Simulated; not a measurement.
# Simulated STM of 1T-SnI2, 2 layers, AA, part 2 of 3

What would an STM show on 1T-SnI2, 2 layers, AA at several biases?

Plane-wave DFT, PBE-D3(BJ), built-in PAW (the session's first sound run).

So far. Step 2 (Relaxing the slab): The lattice constant a goes from 4.590 to 4.468 Å.

## 3. Band densities for the images

This step: plane-wave DFT, PBE-D3(BJ), built-in PAW; Tersoff-Hamann images.

In the Tersoff-Hamann model the current follows the density of the states between the Fermi level and the bias, at the tip's place. That density is a faint tail, so the mesh is dense, empty bands are added and converged tightly, and narrow windows give the spectrum.

The cell differs from the one that the last finished run ended in (c 44.778 → 27.751 Å).

The input, input.yaml:

```yaml
crystal:
  lattice:
    - [4.4679479249, 0.0, 0.0]
    - [-2.2339739624, 3.8693564057, 0.0]
    - [0.0, 0.0, 27.7511180663]
  atoms:
    - { symbol: I, position: [0.6666666667, 0.3333333333, 0.3062939655] }
    - { symbol: Sn, position: [0.0, 0.0, 0.3739413086] }
    - { symbol: I, position: [0.3333333333, 0.6666666667, 0.4414664047] }
    - { symbol: I, position: [0.6666666667, 0.3333333333, 0.5585335953] }
    - { symbol: Sn, position: [0.0, 0.0, 0.6260586914] }
    - { symbol: I, position: [0.3333333333, 0.6666666667, 0.6937060345] }
kpoints:
  mp_grid: { grid: [18, 18, 1] }
hamiltonian:
  xc: pbe
  dispersion: d3bj
scf:
  occupations: { method: fermi_dirac, width: 0.05 }
  convergence: { dr2_threshold: 1.0e-09 }
  n_extra_bands: 13
efield:
  axis: 3
  dipole_correction: true
  ramp_position: 0.97
  ramp_width: 0.06
output:
  band_densities:
    - { e_range: [-1.0, 0] }
    - { e_range: [-1.5, 0] }
    - { e_range: [-2.5, 0] }
    - { e_range: [0, 1.0] }
    - { e_range: [0, 1.5] }
    - { e_range: [0, 2.5] }
    - { e_range: [-3.0, -2.8] }
    - { e_range: [-2.8, -2.6] }
    - { e_range: [-2.6, -2.4] }
    - { e_range: [-2.4, -2.2] }
    - { e_range: [-2.2, -2.0] }
    - { e_range: [-2.0, -1.8] }
    - { e_range: [-1.8, -1.6] }
    - { e_range: [-1.6, -1.4] }
    - { e_range: [-1.4, -1.2] }
    - { e_range: [-1.2, -1.0] }
    - { e_range: [-1.0, -0.8] }
    - { e_range: [-0.8, -0.6] }
    - { e_range: [-0.6, -0.4] }
    - { e_range: [-0.4, -0.2] }
    - { e_range: [-0.2, 0.0] }
    - { e_range: [0.0, 0.2] }
    - { e_range: [0.2, 0.4] }
    - { e_range: [0.4, 0.6] }
    - { e_range: [0.6, 0.8] }
    - { e_range: [0.8, 1.0] }
    - { e_range: [1.0, 1.2] }
    - { e_range: [1.2, 1.4] }
    - { e_range: [1.4, 1.6] }
    - { e_range: [1.6, 1.8] }
    - { e_range: [1.8, 2.0] }
    - { e_range: [2.0, 2.2] }
    - { e_range: [2.2, 2.4] }
    - { e_range: [2.4, 2.6] }
    - { e_range: [2.6, 2.8] }
    - { e_range: [2.8, 3.0] }
  band_residual_tolerance: 0.0001
  dos: { projected: true, e_range: [-5, 4] }
  write_potential: true
  write_density: true
  volumetric_format: npy
```

Launch:

```sh
$ dft run input.yaml --threads 2 --pin off --max-ram 3072MiB --backend cpu --events-out ev --progress --plain --runs-dir out
```

Numbers of over 12 decimals in the logs are rounded to 6 here.

Output:

```text
[...]
Crystal: 6 atoms, lattice volume = 479.764 Å³
Basis set: ecut = 420 eV, 9435 PW (Γ)
Bands: 61, of which v1, the nominal top of the filled ones, is band 48 counted from 1 (47 counted from 0)
Symmetry: 6 space group operations
k-points: 37 of 324 (time reversal used)
[...]
SCF iter   1: F=—  HF=-42104.724120 eV  |F-HF|=—  |Δ(HF+E_count)|=         —  Δρ=8.28e-4  dr2=1.24e-2  ethr=1.77e-3  p=0.000 e·Å  D=1.00e-13 V/Å  ΔV_dip=-0.00 eV  dr2_dipole=2.95e-10  V_vac-E_F(+/−)=4.88/4.88 eV  ⟨swp⟩=10.6  Hψ=11649  notcnv=0  defer=27
efield: sawtooth ramp at fractional position 0.9700 (set: `efield.ramp_position`, or a place that a band, a saddle search or an elastic batch's reference lends), width 0.0600; the density the first Hamiltonian is built on has a dipole p = 0.000 e·Å; the dipole correction subtracts the counter field D = 1.00e-13 V/Å, which shifts the + side's vacuum level by -0.00 eV against the − side's; the planar-averaged density in the ramp window peaks in size at 3.8e-6 e/Å³
[...]
SCF iter   2: F=—  HF=-42104.724948 eV  |F-HF|=—  |Δ(HF+E_count)|=   8.28e-4  Δρ=6.61e-4  dr2=9.35e-3  ethr=1.29e-5  p=-0.000 e·Å  D=-3.77e-6 V/Å  ΔV_dip=0.00 eV  dr2_dipole=6.87e-10  V_vac-E_F(+/−)=4.75/4.75 eV  ⟨swp⟩=2.1  Hψ=4647  notcnv=0  defer=229
[...]
SCF iter  10: F=-42104.724548 eV  HF=-42104.724548 eV  |F-HF|=5.82e-10  |Δ(HF+E_count)|=   1.54e-9  Δρ=2.48e-7  dr2=3.55e-10  ethr=1.04e-12  p=-0.000 e·Å  D=-1.72e-7 V/Å  ΔV_dip=0.00 eV  dr2_dipole=7.63e-12  V_vac-E_F(+/−)=4.70/4.70 eV  ⟨swp⟩=16.4  Hψ=11818  notcnv=0
SCF 1 converged in 10 iterations: F = -42104.724548 eV  dr2 = 3.55e-10
[...]
WARN: The output density's exchange-correlation potential varies sharply where the density is thin. Do not read a vacuum level from v_tot or v_xc, or from such a field of the output density. On a cell that repeats whose density bears no net charge and no dipole along the vacuum's axis use v_es (v_loc + v_h of the components); under efield.dipole_correction with no amplitude use v_es + v_field, which holds any externa [...]
SCF converged after 10 iterations
Free energy (F): -42104.724548 eV
[...]
Internal energy: -42104.724548 eV  (E = F + TS)
E sigma→0 (E₀):  -42104.724548 eV
Fermi energy:    0.955583 eV
Dipole field:    D = 0.000002 V/Å  (p = 0.000006 e·Å, saw-weighted, corrected)
Work function:   Φ+ = 4.7022 eV   Φ− = 4.7023 eV
Levels:          The Fermi level and band energies are counted from a zero that moves with the ramp; work functions are not
[...]
--- Band table (eV; the first three rows and the last of 37) ---
  k-point 0: bands = [... 44 lower, -1.1899, -1.1899, -0.7808, -0.1681, 1.8503, 1.9983, 2.6865, 2.6865, ... 9 higher]
  k-point 1: bands = [... 44 lower, -1.2484, -1.1683, -0.5997, -0.1408, 1.9657, 2.0868, 2.6969, 2.7177, ... 9 higher]
  k-point 2: bands = [... 44 lower, -1.2424, -1.1447, -0.3507, -0.1200, 2.1852, 2.3124, 2.6618, 2.8022, ... 9 higher]
  k-point 36: bands = [... 44 lower, -1.4754, -1.4754, -0.6000, -0.2637, 2.9675, 2.9675, 3.4571, 3.4571, ... 9 higher]
--- Band densities, each state counted as filled ---
  window                                       electrons  max residual (eV)  cut levels
  e_range: [-1, 0]                              0.000000                  -           0
  e_range: [-1.5, 0]                            2.759259             2.0e-6           0
  e_range: [-2.5, 0]                            9.111111             2.3e-6           0
  e_range: [0, 1]                               0.006173             3.3e-5           0
  e_range: [0, 1.5]                             0.679012             4.9e-5           0
  e_range: [0, 2.5]                             9.709877             4.9e-5           0
  e_range: [-3, -2.8]                           1.506173             2.1e-6           0
  e_range: [-2.8, -2.6]                         2.092593             2.4e-6           0
  e_range: [-2.6, -2.4]                         2.635802             2.3e-6           0
  e_range: [-2.4, -2.2]                         2.487654             2.2e-6           0
  e_range: [-2.2, -2]                           0.753086             2.1e-6           0
  e_range: [-2, -1.8]                           0.166667             1.6e-6           0
  e_range: [-1.8, -1.6]                         0.432099             2.1e-6           0
  e_range: [-1.6, -1.4]                         1.308642             2.0e-6           0
  e_range: [-1.4, -1.2]                         1.456790             2.0e-6           0
  e_range: [-1.2, -1]                           0.635802             1.8e-6           0
  e_range: [-1, -0.8]                           0.000000                  -           0
  e_range: [-0.8, -0.6]                         0.000000                  -           0
  e_range: [-0.6, -0.4]                         0.000000                  -           0
  e_range: [-0.4, -0.2]                         0.000000                  -           0
  e_range: [-0.2, 0]                            0.000000                  -           0
  e_range: [0, 0.2]                             0.000000                  -           0
  e_range: [0.2, 0.4]                           0.000000                  -           0
  e_range: [0.4, 0.6]                           0.000000                  -           0
  e_range: [0.6, 0.8]                           0.000000                  -           0
  e_range: [0.8, 1]                             0.006173             3.3e-5           0
  e_range: [1, 1.2]                             0.117284             3.0e-5           0
  e_range: [1.2, 1.4]                           0.259259             4.9e-5           0
  e_range: [1.4, 1.6]                           0.611111             4.7e-5           0
  e_range: [1.6, 1.8]                           1.512346             3.4e-5           0
  e_range: [1.8, 2]                             1.716049             3.5e-5           0
  e_range: [2, 2.2]                             1.765432             3.5e-5           0
  e_range: [2.2, 2.4]                           2.888889             3.4e-5           0
  e_range: [2.4, 2.6]                           1.413580             3.4e-5           0
  e_range: [2.6, 2.8]                           1.012346             3.4e-5           0
  e_range: [2.8, 3]                             0.697531             2.8e-5           0
```

The job ended after 64 s (2 threads of Intel Xeon Platinum 8488C (Sapphire Rapids), shared host; peak memory 1.4 GiB).

This step gave:

| Quantity | Value |
| --- | --- |
| gap on the k-mesh | 1.970 eV |
| dipole along the normal | 5.91e-6 e·Å |
| decay constant at -1.5 V | 1.336 Å⁻¹ |
| decay constant at -2.5 V | 1.411 Å⁻¹ |
| decay constant at +1 V | 0.9371 Å⁻¹ |
| decay constant at +1.5 V | 0.9296 Å⁻¹ |
| decay constant at +2.5 V | 0.9756 Å⁻¹ |
| ionisation energy, upper face | 5.777 eV |
| electron affinity, upper face | 3.807 eV |

Tip height over the top atom over a1 and a2. Constant current at the density 2.864e-07 e/Å^3, sample bias +1 V.

Ten even steps from '_' (2.87 Å) to '@' (3.07 Å), each cell a mean:
```
@@@@@@@@@@%%%%####**++++============++****####%%%%@@@@@@@@@@
@@@@@@@@%%%%####**++====--------====++****####%%%%@@@@@@@@@@
@@@@@@%%%%##****++==------::::----==++****##%%%%%%@@@@@@@@@@
%%%%%%####**++====--::::....::::--==++****####%%%%@@@@@@@@@@
%%%%##****++==--::::..........::--==++****####%%%%%%%%%%%%%%
####****++==--::..__________..::--==++****####%%%%%%%%%%%%%%
****++++==--::..__________....::--==++****##################
**++++==--::..____________..::----==++******############****
++====--::::..__________..::::--==++++********************++
++====--::::............::----====++++++****************++++
======----::::::::::::------====++++++++************++++++++
++======------------========++++++++++++++++++++++++++++++++
++++++==============++++++++++++++++++++++++++++++++++++++++
++++++++++++++++++++++++++++++++++++++++++++++++++++++++++++
******************************++++++++++++++++++++**********
######################**********++++++++++++++++********####
%%%%%%%%%%%%%%%%%%######********++++++++++++********######%%
%%@@@@@@@@%%%%%%%%######******++++++++++++******######%%%%%%
@@@@@@@@@@@@@@%%%%%%####******++++++++++******######%%%%%%@@
@@@@@@@@@@@@@@%%%%######****++++++++++++****######%%%%@@@@@@
@@@@@@@@@@@@%%%%%%####****++++++++++++******####%%%%@@@@@@@@
@@@@@@@@@@@@%%%%####****++++++==++++++****####%%%%@@@@@@@@@@
```
Columns: a1 from 0 to 0.967; rows upwards: a2 from 0 to 0.967.

Tip height over the top atom over a1 and a2. Constant current at the density 1.797e-08 e/Å^3, sample bias +1 V.

Ten even steps from '_' (4.491 Å) to '@' (4.512 Å), each cell a mean:
```
@@@@@@@@%%%%##**++====--::::::::::::--==++++**##%%@@@@@@@@@@
@@@@@@%%%%##**++====--::::::::::::----==++**##%%%%@@@@@@@@@@
@@@@%%%%##**++====--::::......::::--====++**##%%%%@@@@@@@@@@
%%%%##****++==----::............::--==++++**####%%%%%%%%%%%%
####****++==----::....______....::--====++****######%%%%%%##
**++++====--::....__________....::--====++++****##########**
++====----::....____________....::----==++++++++++++++++++++
==------::....______________..::::------====================
--::::::....____________......::::::------------------------
::::::......................::::::::::::::::::::::::::::::::
::::::::::............::::::::::::::::::::........::::::::::
::::::::::::::::::::::::::::::::........__________........::
--------------------------::::......________________....::::
--========++++========----::::....________________....::::--
==++++********++++++====--::::..________________..::::----==
++****************++++==--::::..______________..::::--====++
####%%%%%%%%####****++==--::::..____________..::::--==++****
%%%%%%%%%%%%%%####**++==--::::....____......::--====++**####
%%@@@@@@@@%%%%####**++==--::::..........::::--==++++**##%%%%
@@@@@@@@@@@@%%####**++==--::::........::::--==++**####%%@@@@
@@@@@@@@@@@@%%##**++++==--::::::::::::----==++**####%%@@@@@@
@@@@@@@@@@%%%%##**++==----::::::::::----==++**####%%@@@@@@@@
```
Columns: a1 from 0 to 0.967; rows upwards: a2 from 0 to 0.967.

Tip height over the top atom over a1 and a2. Constant current at the density 6.139e-04 e/Å^3, sample bias +2.5 V.

Values in Å, 12 rows by 16 columns, each cell a mean:
```
2.68 2.75 2.85 2.94 3.01 3.07 3.11 3.12 3.12 3.09 3.05 2.98 2.90 2.80 2.72 2.67
2.78 2.87 2.97 3.05 3.11 3.16 3.18 3.19 3.17 3.13 3.07 2.99 2.90 2.81 2.74 2.73
2.90 2.99 3.08 3.15 3.20 3.22 3.23 3.22 3.19 3.14 3.07 2.98 2.89 2.82 2.79 2.82
2.99 3.08 3.15 3.20 3.24 3.25 3.25 3.23 3.18 3.12 3.05 2.96 2.88 2.83 2.84 2.91
3.06 3.13 3.18 3.22 3.24 3.25 3.23 3.20 3.14 3.07 3.00 2.92 2.86 2.86 2.90 2.97
3.08 3.14 3.18 3.21 3.22 3.21 3.18 3.14 3.08 3.01 2.93 2.87 2.85 2.87 2.93 3.01
3.07 3.11 3.14 3.16 3.15 3.13 3.10 3.05 2.99 2.92 2.86 2.83 2.84 2.88 2.95 3.01
3.03 3.05 3.07 3.07 3.06 3.04 3.00 2.95 2.90 2.85 2.82 2.81 2.84 2.88 2.93 2.98
2.94 2.95 2.96 2.95 2.94 2.92 2.89 2.87 2.84 2.82 2.82 2.82 2.84 2.87 2.89 2.92
2.83 2.83 2.84 2.84 2.84 2.85 2.85 2.86 2.86 2.87 2.86 2.86 2.85 2.85 2.84 2.84
2.72 2.72 2.74 2.77 2.82 2.86 2.90 2.93 2.95 2.95 2.94 2.91 2.87 2.83 2.78 2.74
2.65 2.68 2.74 2.82 2.89 2.95 3.00 3.03 3.04 3.03 3.00 2.95 2.89 2.81 2.73 2.67
```
Columns: a1 from 0 to 0.967; rows upwards: a2 from 0 to 0.967.

Tip height over the top atom over a1 and a2. Constant current at the density 1.327e-04 e/Å^3, sample bias -2.5 V.

Ten even steps from '0' (2.55 Å) to '9' (3.30 Å), each cell a mean:
```
011233455667777777666554322100
112344566777888877776554322110
223455677888888888776654322111
334566788899999988776654322112
345677889999999988776554322223
456778899999999988776543322233
567788999999999988765543222234
567889999999999887665432222345
677889999999998877654322223345
677889999999988776543221223455
677889999998887665432211123456
677888888888776554321101123456
667778888777665433210001123455
666777777666554321100001123445
556666666554433211000001123345
455555555443322110000001123344
444444443332221111111111222333
333333332222222222222222222223
222222222222223333333222222222
111111222233344444444333222111
000111223344555555554443322110
000112334555666666655544322100
```
Columns: a1 from 0 to 0.967; rows upwards: a2 from 0 to 0.967.

Density over a1 and a2. Constant height 4.5 Å over the top atom, sample bias -1.5 V.

Ten even steps from '0' (0.53 × 1e-6 e/Å³) to '9' (1.25 × 1e-6 e/Å³), each cell a mean:
```
000011223344455554443322110000
000112334455666665544322110000
011223445667777766544322110000
112234566778888776554322110000
123345677889998876554321110001
233456788999998876543321110111
234567889999998776543211101112
345677899999988765432211101112
345678899999887654322110001123
455678889988776543221100001123
455677888877665432211000011223
445667777666544321100000011223
345556666554432211000000011223
344455554443322110000000011123
333344333322211000000000011122
222333222221110000000000001112
122222211111100000000000001111
111111111110000000000000001111
000000000111111111111111100000
000000001111112222221111110000
000000011122222333222211110000
000000112223334443333221110000
```
Columns: a1 from 0 to 0.967; rows upwards: a2 from 0 to 0.967.

The local density of states 4 A over the top atom by energy, zero at the Fermi level of the run, which the smearing sets inside the gap; values in e/(Å³ eV):

```
energy (eV)  mean over the cell  over I (atom 6)  over Sn (atom 5)
      -2.90              8.8e-6           1.6e-5            5.1e-6
      -2.70              1.2e-5           2.7e-5            6.8e-6
      -2.30              9.2e-6           2.0e-5            5.1e-6
      -2.10              1.6e-6           2.9e-6            1.1e-6
      -1.70              1.8e-6           3.2e-6            5.4e-7
      -1.50              4.7e-6           7.5e-6            3.2e-6
      -1.30              7.0e-6           1.3e-5            4.3e-6
      -0.90                   0                0                 0
      -0.70                   0                0                 0
      -0.50                   0                0                 0
      -0.10                   0                0                 0
       0.10                   0                0                 0
       0.50                   0                0                 0
       0.70                   0                0                 0
       0.90              2.3e-7           2.3e-7            2.4e-7
       1.30              1.3e-5           1.5e-5            1.3e-5
       1.50              3.9e-5           5.6e-5            3.1e-5
       1.70              1.0e-4           1.5e-4            8.4e-5
       2.10              9.1e-5           1.4e-4            6.6e-5
       2.30              8.8e-5           1.1e-4            6.7e-5
       2.70              6.6e-5           6.9e-5            7.9e-5
       2.90              4.7e-5           3.9e-5            6.7e-5
```

States from -1 to 0 eV. The planar mean of the window's density stays at 0 e/Å³ for height over the top atom from 1.5 to 6.75 Å.

Projected DOS per atom over height of the atomic layer and energy from the Fermi level. Layers: I Sn I I Sn I from below.

Ten even steps from '0' (0.00 states/eV) to '9' (3.44 states/eV), each cell a mean:
```
000000
000000
020020
171171
291192
171171
010010
000000
000000
000000
000000
000000
212212
212212
000000
909909
704407
413314
424424
223322
222222
000000
```
Columns: height of the atomic layer (Å) from 8.5 to 19.3 (not evenly spaced); rows upwards: energy from the Fermi level (eV) from -4.97 to 3.92.

Band density in the ca plane at fractional y = 0.000, with atoms of Sn within 0.2 Å of it.

Values in units of 1e-2 Å⁻³, 7 rows by 16 columns, each cell a mean:
```
 0.0  0.0  0.0  0.0  0.0  0.0  0.1  0.5  2.4  1.3  0.9  0.1  0.1  0.1  0.4  2.3
 0.0  0.0  0.0  0.0  0.0  0.1  0.5  0.4  1.7  2.1  0.4  0.5  0.2  0.4  0.4  1.6
 0.0  0.0  0.0  0.0  0.0  0.2  1.2  1.5  0.3  0.3  1.3  1.4  0.4  1.2  1.6  0.4
 0.0  0.0  0.0  0.0  0.0  0.2  1.6  2.3  0.4  0.3  2.0  1.9  0.4  1.5  2.3  0.5
 0.0  0.0  0.0  0.0  0.0  0.1  0.9  1.1  0.4  0.5  0.9  1.1  0.3  0.9  1.1  0.5
 0.0  0.0  0.0  0.0  0.0  0.1  0.3  0.3  2.5  2.9  0.4  0.3  0.1  0.3  0.3  2.4
 0.0  0.0  0.0  0.0  0.0  0.0  0.1  0.6  1.3 -0.8  1.1  0.1  0.1  0.1  0.5  1.2
```
Columns run along c (16.0 Å, from fractional 0.05 to 0.63 of the cell), rows up along a (4.5 Å). Atoms in or near the plane, at fractional coordinates: Sn at (0.37, 0.00), Sn at (0.63, 0.00).

Band density in the ca plane at fractional y = 0.000, with atoms of Sn within 0.2 Å of it.

Values in units of 1e-2 Å⁻³, 7 rows by 16 columns, each cell a mean:
```
 0.0  0.0  0.0  0.0  0.0  0.1  0.4  0.9  3.8  2.6  1.6  0.4  0.2  0.4  0.9  3.9
 0.0  0.0  0.0  0.0  0.0  0.3  1.5  1.9  3.0  3.7  2.0  1.8  0.5  1.4  2.0  3.2
 0.0  0.0  0.0  0.0  0.0  0.6  3.9  5.5  1.4  1.3  5.0  4.8  1.1  3.8  5.8  1.8
 0.0  0.0  0.0  0.0  0.0  0.7  5.1  7.4  1.7  1.4  6.8  6.3  1.3  5.0  7.8  2.1
 0.0  0.0  0.0  0.0  0.0  0.5  3.1  4.2  1.5  1.6  3.9  3.8  0.9  3.0  4.5  1.8
 0.0  0.0  0.0  0.0  0.0  0.2  1.0  1.3  4.1  4.8  1.6  1.1  0.4  1.0  1.4  4.2
 0.0  0.0  0.0  0.0  0.0  0.1  0.3  1.0  2.4 -0.2  1.7  0.3  0.1  0.3  0.9  2.5
```
Columns run along c (16.0 Å, from fractional 0.05 to 0.63 of the cell), rows up along a (4.5 Å). Atoms in or near the plane, at fractional coordinates: Sn at (0.37, 0.00), Sn at (0.63, 0.00).

Band density in the ca plane at fractional y = 0.000, with atoms of Sn within 0.2 Å of it.

Values in units of 1e-4 Å⁻³, 7 rows by 16 columns, each cell a mean:
```
0.0 0.0 0.0 0.0 0.0 0.0 0.3 1.6 1.5 1.0 1.8 0.4 0.1 0.3 1.4 1.4
0.0 0.0 0.0 0.0 0.0 0.0 0.2 0.6 0.6 0.4 0.7 0.2 0.1 0.1 0.6 0.5
0.0 0.0 0.0 0.0 0.0 0.0 0.0 0.1 0.1 0.1 0.1 0.0 0.0 0.0 0.1 0.1
0.0 0.0 0.0 0.0 0.0 0.0 0.0 0.0 0.0 0.0 0.0 0.0 0.0 0.0 0.0 0.0
0.0 0.0 0.0 0.0 0.0 0.0 0.1 0.2 0.1 0.1 0.2 0.1 0.0 0.1 0.2 0.2
0.0 0.0 0.0 0.0 0.0 0.0 0.2 0.9 0.9 0.5 1.0 0.3 0.1 0.2 0.8 0.8
0.0 0.0 0.0 0.0 0.0 0.0 0.3 1.8 1.8 1.3 2.0 0.4 0.1 0.3 1.6 1.7
```
Columns run along c (16.0 Å, from fractional 0.05 to 0.63 of the cell), rows up along a (4.5 Å). Atoms in or near the plane, at fractional coordinates: Sn at (0.37, 0.00), Sn at (0.63, 0.00).

Over the biases and setpoints the corrugation runs from 0.021 to 0.83 Å.

[end of part 2 of 3]

[Logs are printed without paths, hosts, clocks, repeated set-up lines and the standing remarks that a program may print on its own settings, such as how far it seeks lower states.]

[Hosts, paths, dates, database ids (printed as entryN), source tags and the programs' standing remarks are cut or masked in the printed files.]
